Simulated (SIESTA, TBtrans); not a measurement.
# Transport through 5 atomic layers of Ge(001), Ge-terminated, between Fe(100) leads (relaxed at zero bias, lead layers held), part 4 of 4

Aim: how much does the transmission of 5 atomic layers of Ge(001), Ge-terminated, between Fe(100) leads (relaxed at zero bias, lead layers held) hang on the level of theory, and what does each level cost? The current runs along the third cell vector; the first and last atoms are layers of the leads.

SIESTA 5.4.2 and TBtrans 5.4.2; PBE, numerical atomic orbitals (DZP), PseudoDojo norm-conserving files converted to PSML; other levels are named step by step (the session's first sound run).

So far, conductance (G₀): step 5 (transmission at zero bias, case PBE, DZP, periodic) 0.371.

## Step 7: Transmission at zero bias, case basis SZP

This step: PBE, numerical atomic orbitals (SZP), PseudoDojo norm-conserving files converted to PSML; Hamiltonian of the periodic cell between leads' self-energies (TBtrans 5.4.2).

Contents of TBT.fdf:

```
TS.Voltage 0 eV
TBT.HS DEV.TSHS
%block TBT.k
  12 0 0 0.0
  0 12 0 0.0
  0 0 1 0.0
%endblock TBT.k
%block TBT.Contour.line
  from -1.02 eV to 1.02 eV
  delta 0.04 eV
  method mid-rule
%endblock TBT.Contour.line
TBT.T.Bulk true
TBT.DOS.Gf true
TBT.T.Eig 0
TBT.Elecs.Eta 0.0001 eV
%include DEV.fdf
```

Run with:

```
> OMP_NUM_THREADS=1 mpirun -n 8 tbtrans TBT.fdf > szp.tbt0.out
```

Output:

```text
[set-up: chosen lines alone; mixer, timer, moment and ruler lines and repeats of a warning are left out throughout]
                           *  WELCOME TO TBtrans  *
reinit: Reading from file TBT.fdf
reinit: System Label: DEV
tbt: Number of transport k-points = 74
tbt: Electronic temperature (reference)             =  300.0000 K
tbt: No applied bias
tbt:           >> Electrodes <<
tbt: >> Left
tbt:   Chemical shift                               =    0.000000 eV
tbt:   Electronic temperature                       =  300.000000 K
[...]
Right principal cell is perfect!
Region (15): [A]-device
  [ 13 -- 27 ]
  [ 1 -- 12 ]
  [ 13 -- 18 ]
  [ 28 -- 39 ]
  [ 21 -- 27 ]
Region (3): [TRI] device region
tbt: [memory] sum of electrode and sparse: 13.087 MB
tbt: Estimated file size of DEV.TBT_UP.nc: 7.423 MB
[...]
Currents (ensure entire Fermi function window):
Left -> Right, V [V] / I [A]:  0.00000     V /  0.00000     A
Left -> Right, V [V] / P [W]:  0.00000     V /  0.00000     W
[...]
tbt: Estimated file size of DEV.TBT_DN.nc: 7.423 MB
[...]
Currents (ensure entire Fermi function window):
Left -> Right, V [V] / I [A]:  0.00000     V /  0.00000     A
Left -> Right, V [V] / P [W]:  0.00000     V /  0.00000     W
```

Elapsed: 11 min, on 8 MPI ranks of Arm Neoverse N1, shared host; peak memory 0.51 GiB.

This step gave:

```
transmission of spin up   : 0.5684
transmission of spin down : 0.1759
open channels, spin up    : 4.435
open channels, spin down  : 1.374
conductance               : 0.3604 G₀
conductance per area      : 1.74e14 S/m²
```

Each spin. The transmission by energy, zero at the Fermi level:

| energy (eV) | up | down |
| --- | --- | --- |
| -1.000 | 0.738 | 0.331 |
| -0.920 | 0.740 | 0.265 |
| -0.880 | 0.764 | 0.240 |
| -0.840 | 0.828 | 0.234 |
| -0.800 | 0.763 | 0.250 |
| -0.720 | 0.749 | 0.285 |
| -0.640 | 0.699 | 0.338 |
| -0.600 | 0.697 | 0.351 |
| -0.520 | 0.678 | 0.362 |
| -0.440 | 0.633 | 0.393 |
| -0.360 | 0.605 | 0.427 |
| -0.320 | 0.576 | 0.317 |
| -0.240 | 0.562 | 0.191 |
| -0.160 | 0.603 | 0.0718 |
| -0.120 | 0.592 | 0.0516 |
| -0.040 | 0.548 | 0.126 |
| 0.000 | 0.568 | 0.176 |
| 0.040 | 0.570 | 0.146 |
| 0.080 | 0.603 | 0.165 |
| 0.120 | 0.570 | 0.101 |
| 0.160 | 0.573 | 0.146 |
| 0.240 | 0.534 | 0.133 |
| 0.320 | 0.625 | 0.190 |
| 0.360 | 0.637 | 0.198 |
| 0.440 | 0.678 | 0.199 |
| 0.520 | 0.693 | 0.222 |
| 0.600 | 0.706 | 0.249 |
| 0.640 | 0.736 | 0.184 |
| 0.720 | 0.745 | 0.118 |
| 0.800 | 0.744 | 0.137 |
| 0.880 | 0.800 | 0.317 |
| 0.920 | 0.828 | 0.346 |
| 1.000 | 0.902 | 0.346 |

The conductance is 0.360 G0, 2.7 % under that of the case PBE, DZP, periodic. Per area that is a resistance of 0.00574 Ω µm².

## Step 8: The ladder of levels

This step: transmission of one junction over levels of basis, functional and code, with cost (SIESTA post-processed).

The levels are set side by side. They share one geometry, unless a row names other leads, so they differ by the settings that each row names.

Times from shared hosts. Ladder, by row:

| level | program | T at E_F, sum over listed spins | conductance (G0) | r.m.s. of T(E) from the first row | core-minutes, all zero-bias steps |
| --- | --- | --- | --- | --- | --- |
| PBE, DZP, periodic | TBtrans | 0.7109 | 0.3706 | 0 | 558.6 |
| basis SZP | TBtrans | 0.7443 | 0.3604 | 0.09861 | 210.1 |

1e-10 stands for smaller values and for energies where a level's lead has no channel. The transmission by energy, zero at the Fermi level:

| energy (eV) | PBE, DZP, periodic | basis SZP |
| --- | --- | --- |
| -1.000 | 1.000 | 1.07 |
| -0.920 | 1.04 | 1.01 |
| -0.880 | 1.09 | 1.00 |
| -0.800 | 1.00 | 1.01 |
| -0.720 | 1.09 | 1.03 |
| -0.640 | 1.11 | 1.04 |
| -0.600 | 1.07 | 1.05 |
| -0.520 | 1.05 | 1.04 |
| -0.440 | 1.02 | 1.03 |
| -0.360 | 1.06 | 1.03 |
| -0.320 | 1.08 | 0.893 |
| -0.280 | 1.11 | 0.800 |
| -0.240 | 1.05 | 0.753 |
| -0.160 | 0.834 | 0.674 |
| -0.120 | 0.760 | 0.643 |
| -0.040 | 0.691 | 0.674 |
| 0.000 | 0.711 | 0.744 |
| 0.040 | 0.805 | 0.716 |
| 0.120 | 0.768 | 0.671 |
| 0.160 | 0.764 | 0.720 |
| 0.240 | 0.765 | 0.667 |
| 0.320 | 0.811 | 0.815 |
| 0.360 | 0.860 | 0.835 |
| 0.440 | 0.935 | 0.877 |
| 0.480 | 0.965 | 0.895 |
| 0.520 | 0.905 | 0.914 |
| 0.600 | 0.945 | 0.955 |
| 0.640 | 0.911 | 0.920 |
| 0.680 | 0.952 | 0.921 |
| 0.720 | 0.944 | 0.863 |
| 0.800 | 0.868 | 0.881 |
| 0.880 | 1.07 | 1.12 |
| 0.920 | 1.11 | 1.17 |
| 1.000 | 1.16 | 1.25 |

## Step 9: What came out

```
conductance, PBE, DZP, periodic                                                      : 0.371 G₀
conductance, basis SZP                                                               : 0.360 G₀
largest force component left on a free atom in the relaxation shown, at its settings : 0.0595 eV/Å
```

**Reading.** The conductance is 0.371 G0 by PBE, DZP, periodic and spans 0.360 (basis SZP) to 0.371 G0 (PBE, DZP, periodic) over the 2 levels of the ladder counted here; side tests aren't counted. So the choice hardly matters here. In the case PBE, DZP, periodic the junction passes 13 % of what the lead's channels allow. Its spin polarisation (up − down)/(up + down) at the Fermi level is 66 %, and it runs from 48 to 76 % within 0.08 eV. Among rungs that give a conductance the cost spans 210 to 559 core-minutes on shared hosts, where costs within about 30 % count as alike and the number of cycles enters too; among the ladder's rungs the cheapest within 10 % of the conductance by PBE, DZP, periodic is basis SZP, a match at the Fermi level that need not hold over the whole curve. In the case PBE, DZP, periodic T(E), summed over spins, doesn't run one way near the Fermi level; it lies from 0.69 to 0.83 within 0.08 eV. The transverse mesh and the energy step were not refined, so the conductance is not shown to be converged. The barrier is strained to the lead's lattice, with one termination and registry; semilocal functionals give it too small a gap. Of the session's 8 records, 1 is not shown: repeated electrode runs and relaxations, cycles of the same form as earlier ones, some side tests of settings, or summaries that rest on unsound runs.

[Logs are printed without paths, hosts, clocks, repeated set-up lines and the standing remarks that a program may print on its own settings, such as how far it seeks lower states.]

[Hosts, paths, dates, database ids (printed as entryN), source tags and the programs' standing remarks are cut or masked in the printed files.]

[The hand estimate by Mott's formula is printed only where it lies within 25 % of the full integral.]
